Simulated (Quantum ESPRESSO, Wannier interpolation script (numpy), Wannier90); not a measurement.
# 2H TaSSe monolayer: intrinsic spin Hall effect, part 3 of 3

How well does 2H TaSSe monolayer turn a charge current into a spin current?

Quantum ESPRESSO and Wannier90; PBE, plane waves, spinors with spin–orbit coupling; Wannier interpolation.

So far. Step 10 (Sums over the zone): The model follows the run's bands within 1.5 eV of the Fermi energy to 25 meV r.m.s. and 75 meV at worst, inside the 50 and 400 meV that were set as limits. Step 10 (Sums over the zone): On the meshes from coarse to fine the spin Hall component z:xy at 100 K reads -0.094, -0.096 and -0.087 (hbar/e) e²/h. The value is small, and the last step changes it by about 0.009.

**10. Sums over the zone (continued)**

Level of this step: Wannier interpolation of PBE plane-wave DFT on spinors with spin-orbit coupling, PseudoDojo norm-conserving fully relativistic potentials; rigid bands, intrinsic parts (Wannier interpolation script (numpy)).

Sign(Ω) log10(1 + |Ω|/Å²), Ω along z of the filled states over k along [1.0, 0.0, 0.0] and k along [0.0, 1.0, 0.0].

Values, 12 rows by 16 columns, each cell a mean:
```
 0.069 -0.206 -0.221 -0.152 -0.133 -0.118 -0.260 -0.215  0.245  0.083  0.066 -0.220 -0.221 -0.130  0.086  0.219
 0.202  0.164 -0.155 -0.433 -0.430 -0.450 -0.462 -0.184  0.182  0.205 -0.039 -0.475 -0.442 -0.451 -0.434  0.099
 0.113  0.392  0.301 -0.064 -0.261 -0.330 -0.347 -0.197  0.213  0.440  0.195 -0.117 -0.443 -0.437 -0.464 -0.145
 0.092  0.248  0.473  0.270  0.063 -0.179 -0.248 -0.136  0.157  0.379  0.410  0.183  0.009 -0.339 -0.484 -0.080
 0.138  0.435  0.497  0.355  0.256  0.081 -0.050 -0.051  0.096  0.269  0.325  0.463  0.383  0.215  0.093  0.133
 0.251  0.221  0.256  0.206  0.173  0.098  0.041  0.011  0.012  0.080  0.148  0.158  0.257  0.211  0.211  0.235
-0.235 -0.211 -0.211 -0.257 -0.158 -0.148 -0.080 -0.012 -0.011 -0.041 -0.098 -0.173 -0.206 -0.256 -0.221 -0.251
-0.133 -0.093 -0.215 -0.383 -0.463 -0.325 -0.269 -0.096  0.051  0.050 -0.081 -0.256 -0.355 -0.497 -0.435 -0.138
 0.080  0.484  0.339 -0.009 -0.183 -0.410 -0.379 -0.157  0.136  0.248  0.179 -0.063 -0.270 -0.473 -0.248 -0.092
 0.145  0.464  0.437  0.443  0.117 -0.195 -0.440 -0.213  0.197  0.347  0.330  0.261  0.064 -0.301 -0.392 -0.113
-0.099  0.434  0.451  0.442  0.475  0.039 -0.205 -0.182  0.184  0.462  0.450  0.430  0.433  0.155 -0.164 -0.202
-0.219 -0.086  0.130  0.221  0.220 -0.066 -0.083 -0.245  0.215  0.260  0.118  0.133  0.152  0.221  0.206 -0.069
```
Columns: k along [1.0, 0.0, 0.0] from -0.5 to 0.5; rows upwards: k along [0.0, 1.0, 0.0] from -0.5 to 0.5.

**11. Spin Hall conductivity by postw90**

postw90 gives one component by its own formula, as a check of size and sign.

The input, w.win:

```
(the same file with)
berry = true
berry_task = shc
shc_method = qiao
berry_kmesh = 55 55 1
shc_alpha = 1
shc_beta = 2
shc_gamma = 3
kubo_adpt_smr = false
kubo_smr_fixed_en_width = 0.05
fermi_energy_min = -0.5430
fermi_energy_max = 1.4570
fermi_energy_step = 0.1
```

Launch:

```bash
$ OMP_NUM_THREADS=1 mpirun -n 4 postw90.x w > shc.out
```

What it wrote:

```text
[excerpt: banners, tables of k-points and intermediate centres left out]
                                    SYSTEM
                                    ------
                              Lattice Vectors (Ang)
                    a_1     3.402582   0.000000   0.000000
                    a_2    -1.701291   2.946723   0.000000
                    a_3     0.000000   0.000000  16.660000
                   Unit Cell Volume:     167.04093  (Ang^3)
                        Reciprocal-Space Vectors (Ang^-1)
                    b_1     1.846593   1.066131  -0.000000
                    b_2     0.000000   2.132262   0.000000
                    b_3     0.000000  -0.000000   0.377142
 *----------------------------------------------------------------------------*
 |   Site       Fractional Coordinate          Cartesian Coordinate (Ang)     |
 +----------------------------------------------------------------------------+
 | ta   1   0.00000   0.00000   0.50439   |    0.00000   0.00000   8.40306    |
 | s    1   0.33333   0.66667   0.59496   |   -0.00000   1.96448   9.91211    |
 | se   1   0.33333   0.66667   0.40065   |   -0.00000   1.96448   6.67483    |
 *----------------------------------------------------------------------------*
 *-------------------------------- POSTW90 -----------------------------------*
 |  Number of Wannier Functions               :                28             |
 |  Number of electrons per state             :                 1             |
 |  Scissor shift applied to conduction bands :             0.000             |
 |  Number of valence bands                   :       not defined             |
 |  Fermi energy     :      21 steps from   -0.543 to    1.457 eV             |
 |  Output verbosity (1=low, 5=high)          :                 1             |
[... cut ...]
 | Completeness relation is fully satisfied [Eq. (B1), PRB 56, 12847 (1997)]  |
 +----------------------------------------------------------------------------+
 |                  b_k Vectors (Ang^-1) and Weights (Ang^2)                  |
 |                  ----------------------------------------                  |
 |            No.         b_k(x)      b_k(y)      b_k(z)        w_b           |
 |            ---        --------------------------------     --------        |
 +----------------------------------------------------------------------------+
 |                           b_k Directions (Ang^-1)                          |
 |                           -----------------------                          |
 |            No.           x           y           z                         |
 |            ---        --------------------------------                     |
 +----------------------------------------------------------------------------+
 Reading restart information from file w.chk :
 written on   at 00:09:12 ... done
 Reading overlaps from w.mmn in get_AA_R
 Computed and read Wannier centres different. This can happen for guiding_centres=T
 Reading spin matrices from w.spn in get_SS_R : Created
 Reading spin matrices from w.spn in get_SHC_R : Created
 Reading overlaps from w.mmn in get_SHC_R
 Properties calculated in module  b e r r y
   * Spin Hall Conductivity
     Qiao's SHC (Phys.Rev.B 98.214402)
     Fermi energy scan
 Calculation started
   k-points       wall      diff
 Interpolation grid: 55 55 1
 Using fixed smearing
       fixed smearing width    0.050 eV
 Output data files related to Spin Hall conductivity:
   * w-shc-fermiscan.dat
 All done: postw90 exiting
```

T = 0 K, mesh [55, 55, 1]. Table of spin Hall conductivity, z:xy by shift of the Fermi energy, zero at the Fermi energy typed for the model:

```csv
shift of the Fermi energy (eV),"spin Hall conductivity, z:xy ((hbar/e) e²/h)"
-1.000,0.741
-0.900,0.287
-0.800,0.007
-0.700,0.007
-0.600,0.007
-0.500,0.007
-0.400,0.058
-0.300,-0.028
-0.200,-0.131
-0.100,-0.199
0.000,-0.196
0.100,-0.153
0.200,-0.212
0.300,-0.185
0.400,-0.188
0.500,-0.138
0.600,-0.026
0.700,0.027
0.800,0.151
0.900,0.094
1.000,0
```

The scan is centred on the Fermi energy typed for the model. At zero temperature and on this coarse mesh it is a rough check: at zero shift it gives -0.196 against -0.087 from the script's dense sum.

**12. Outcome**

```json
{"spin Hall conductivity z:xy (spin:current,field) at 100 K": "-0.087 (hbar/e) e²/h", "Wannier functions": "28, miss along the path 25 meV r.m.s. near the Fermi energy"}
```

**Reading.** The spin Hall conductivity z:xy is -0.087 (hbar/e) e²/h. The largest component of the tensor is another one, x:xx with 0.267 on the last mesh and 0.252 on the one before. In doubt: the spin Hall value (not converged in the mesh; on the coarsest mesh the averaging over the point group removed a part that isn't small against it). The curvature on the map reaches about 3.5 Å². Only the intrinsic part is computed; wherever there are carriers, scattering adds side-jump and skew parts of either sign.

[Logs and program files are shortened in this print: banners, set-up blocks, solver, clock and traceback lines can be left out without a mark of their own.]

[Logs are printed without paths, hosts, clocks, repeated set-up lines and the standing remarks that a program may print on its own settings, such as how far it seeks lower states.]

[Hosts, paths, dates, database ids (printed as entryN), source tags and the programs' standing remarks are cut or masked in the printed files.]

[Where a cell is said to come from a database of computed structures, the database is the Materials Project.]

[Lattice constants of own cells that a recipe calls measured were typed without a cited source.]

[This study's Quantum ESPRESSO runs used version 7.5.]
